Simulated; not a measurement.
# Ionisation potential and electron affinity of PtSSe/PtSSe (1T bilayer), part 2 of 2

How far do hybrids and GW move each band edge of PtSSe/PtSSe (1T bilayer) on an absolute scale?

Density functionals and G0W0, plane waves, PAW, Coulomb interaction cut off across the vacuum. Known limits of the many-body steps: not at the basis limit; coarse mesh for a sheet; no spin polarisation; d states lean on the start; no spin-orbit coupling.

So far. Step 2 (PBEsol, 6×6×1 mesh): The gap is indirect, with the least direct gap 0.69 eV higher. Step 3 (HSE06, 6×6×1 mesh): The gap stands +0.63 eV against PBEsol.

## 4. G0W0@PBEsol, 294 bands, 6×6×1 mesh

G0W0 replaces the xc potential by the self-energy, built once from these orbitals. Only a window of levels is corrected, while the sums run over the empty bands that the input names. This step takes PAW set soft_1 files.

This step: G0W0 on PBEsol, plane waves, PAW; PAW set soft_1.

The input, input.yaml:

```yaml
crystal:
  lattice:
    - [3.5939179393, 0.0, 0.0]
    - [-1.7969589697, 3.1124242346, 0.0]
    - [0.0, 0.0, 38.1]
  atoms:
    - { symbol: Pt, position: [0.0, 0.0, 0.4376916655] }
    - { symbol: S, position: [0.3333333333, 0.6666666667, 0.469094015] }
    - { symbol: Se, position: [0.6666666667, 0.3333333333, 0.4024793066] }
    - { symbol: Pt, position: [0.6666666667, 0.3333333333, 0.5623057712] }
    - { symbol: S, position: [0.0, 0.0, 0.5311928772] }
    - { symbol: Se, position: [0.3333333333, 0.6666666667, 0.5975206934] }
  periodic: [true, true, false]
kpoints:
  mp_grid: { grid: [6, 6, 1] }
hamiltonian:
  xc: pbesol
  pseudopotentials: { kind: paw, paw: { folder: soft_1 }, xc_functional: pbe }
scf:
  occupations: { method: fixed }
gw:
  n_empty_bands: 254
  ecut_chi: 41
  qp_bands: [v2, c2]
  qp_kpoints: band_edges
  screening: { model: contour_deformation }
```

Run with:

```
$ dft run input.yaml --threads 8 --pin off --max-ram 17510MiB --backend cpu --events-out ev --progress --plain --runs-dir out
```

Numbers of over 12 decimals in the logs are rounded to 6 here.

The program printed:

```text
[...]
Crystal: 6 atoms, lattice volume = 426.179 Å³
Basis set: ecut = 420 eV, 8191 PW (Γ)
Bands: 48, of which v1, the nominal top of the filled ones, is band 40 counted from 1 (39 counted from 0)
Symmetry: 6 space group operations
[...]
k-points: 7 of 36 (time reversal used)
[...]
1    42     -3.5069   -16.3259    -2.5109   -19.5970  0.7249    -2.7109    -2.7467  root
[...]
6    39     -6.4419   -24.6475     3.5013   -21.2451  0.7057    -6.3434    -6.3430  root
     6    40     -6.2211   -24.8842     3.5069   -21.4936  0.7063    -6.1052    -6.1047  root
     6    41     -4.2164   -16.5226    -2.7077   -19.9910  0.7274    -3.4141    -3.4557  root
     6    42     -3.9155   -16.0150    -2.7960   -19.5761  0.7239    -3.1137    -3.1503  root
[key lines of the parts left out:]
SCF converged after 13 iterations
Free energy (F): -37391.216405 eV
Fermi energy:    -4.989357 eV
```

Elapsed: 97 s, on 8 threads of Arm Neoverse V1, shared host; peak memory 4.9 GiB; 12 min of CPU time.

Numbers from this step:

| Property | Result |
| --- | --- |
| bands summed | 294 |
| plane waves in the screening matrix | 225 |
| G0W0 gap on the mesh | 1.291 eV |
| k of the valence top | 0, 0.1667, 0 |
| k of the conduction bottom | 0.3333, 0.3333, 0 |
| starting gap on the mesh | 0.7730 eV |
| least direct G0W0 gap on the computed points | 1.677 eV |

The gap on the mesh goes from 0.77 eV to 1.29 eV, a correction of +0.52 eV. Between the two edge states, bare exchange in place of the xc potential would open the gap by 4.89 eV, and correlation takes back 4.38 eV. The start differs from the 0.49 eV found before because this mesh misses an edge.

## 5. G0W0@PBEsol, 668 bands, 6×6×1 mesh

Another rung: the empty bands reach about as high as the screening cutoff, so the two stay in balance.

Edit input.yaml of step 4 so:

```diff
@@ -20,5 +20,6 @@
   occupations: { method: fixed }
+  convergence: { dr2_threshold: 1.0e-10 }
 gw:
-  n_empty_bands: 254
-  ecut_chi: 41
+  n_empty_bands: 628
+  ecut_chi: 75.0
   qp_bands: [v2, c2]
```

The program printed:

```text
[...]
Crystal: 6 atoms, lattice volume = 426.179 Å³
Basis set: ecut = 420 eV, 8191 PW (Γ)
Bands: 48, of which v1, the nominal top of the filled ones, is band 40 counted from 1 (39 counted from 0)
Symmetry: 6 space group operations
[...]
k-points: 7 of 36 (time reversal used)
[...]
1    42     -3.5066   -16.3259    -2.7737   -19.5970  0.7187    -2.9970    -3.0092  root
[...]
6    39     -6.4417   -24.6474     3.2357   -21.2450  0.7003    -6.6098    -6.6084  root
     6    40     -6.2208   -24.8843     3.2406   -21.4937  0.7000    -6.3717    -6.3708  root
     6    41     -4.2162   -16.5226    -2.9419   -19.9909  0.7221    -3.6776    -3.6898  root
     6    42     -3.9152   -16.0150    -3.0415   -19.5762  0.7183    -3.3833    -3.3956  root
[key lines of the parts left out:]
SCF converged after 17 iterations
Free energy (F): -37391.216405 eV
Fermi energy:    -4.989135 eV
```

Elapsed: 10 min, on 8 threads; peak memory 14 GiB.

Numbers from this step:

```
bands summed                                 : 668
plane waves in the screening matrix          : 671
G0W0 gap on the mesh                         : 1.368 eV
k of the valence top                         : 0, 0.1667, 0
k of the conduction bottom                   : 0.3333, 0.3333, 0
starting gap on the mesh                     : 0.7729 eV
least direct G0W0 gap on the computed points : 1.732 eV
```

Against the run with 6×6×1 mesh, 254 empty bands, screening to 41 eV, PAW set soft_1 files, the gap moves by +0.08 eV.

## 6. Edges on one scale

Energies in eV below the vacuum level of the top face. Times are wall times on 8 threads of Arm Neoverse V1, shared host, good to a factor of about two.

| level | mesh | ionisation potential | electron affinity | difference | time |
| --- | --- | --- | --- | --- | --- |
| PBEsol | 6×6×1 | 4.83 | 4.34 | 0.49 | 7.8 s |
| HSE06 | 6×6×1 | 5.26 | 4.14 | 1.12 | 2.3 min |
| G0W0@PBEsol, 294 bands | 6×6×1 | 4.82 | 3.52 | 1.29 | 97 s |
| G0W0@PBEsol, 668 bands | 6×6×1 | 5.13 | 3.76 | 1.37 | 10 min |

## 7. Summary of results

```
PBEsol                                           : IP 4.83 eV, EA 4.34 eV
HSE06                                            : IP 5.26 eV, EA 4.14 eV
G0W0@PBEsol, 668 bands (short of the band limit) : IP 5.13 eV, EA 3.76 eV
estimated G0W0 limit                             : IP 5.37 eV, EA 3.94 eV
known limits                                     : not at the basis limit; coarse mesh for a sheet; no spin polarisation; d states lean on the start; no spin-orbit coupling
```

What this shows: From 294 to 668 bands the ionisation potential grows by +0.31 eV while the gap changes by +0.08 eV. A line in one over the bands estimates limits of 5.37 eV and 3.94 eV. The sheet has a dipole: the vacuum levels of its two faces differ (by 0.14 eV in one of the runs), so the bottom face's values shift. The 6×6×1 mesh misses a band edge: over a band path and the mesh of a run apart the PBEsol gap is 0.49 eV, so the G0W0 gap over the zone may lie about 0.29 eV below its value on the mesh. Absolute G0W0 levels, the valence edge above all, usually converge more slowly with bands than the gap, and all values hold for this one mesh. The mesh in the plane is coarse for a sheet; gap and any exciton binding can still move on denser ones. The runs have no spin polarisation. For a closed low-spin shell that is the natural state; where a d or f shell is open it is a constraint, and the gap is then not the crystal's own. With d states at the gap, one-shot GW leans hard on its start. The many-body steps are scalar-relativistic: spin-orbit coupling is not in them.

[Paths, hosts, dates, memory and timing lines, banners, echoed tables and standing remarks are left out of the program output.]

[Logs are printed without paths, hosts, clocks, repeated set-up lines and the standing remarks that a program may print on its own settings, such as how far it seeks lower states.]

[Runs of the session that timed out or met a known fault of the program may be left out.]

[Cells called generated may have been cut or substituted from an entry of the Crystallography Open Database or the Materials Project.]

[Hosts, paths, dates, database ids (printed as entryN), source tags and the programs' standing remarks are cut or masked in the printed files.]
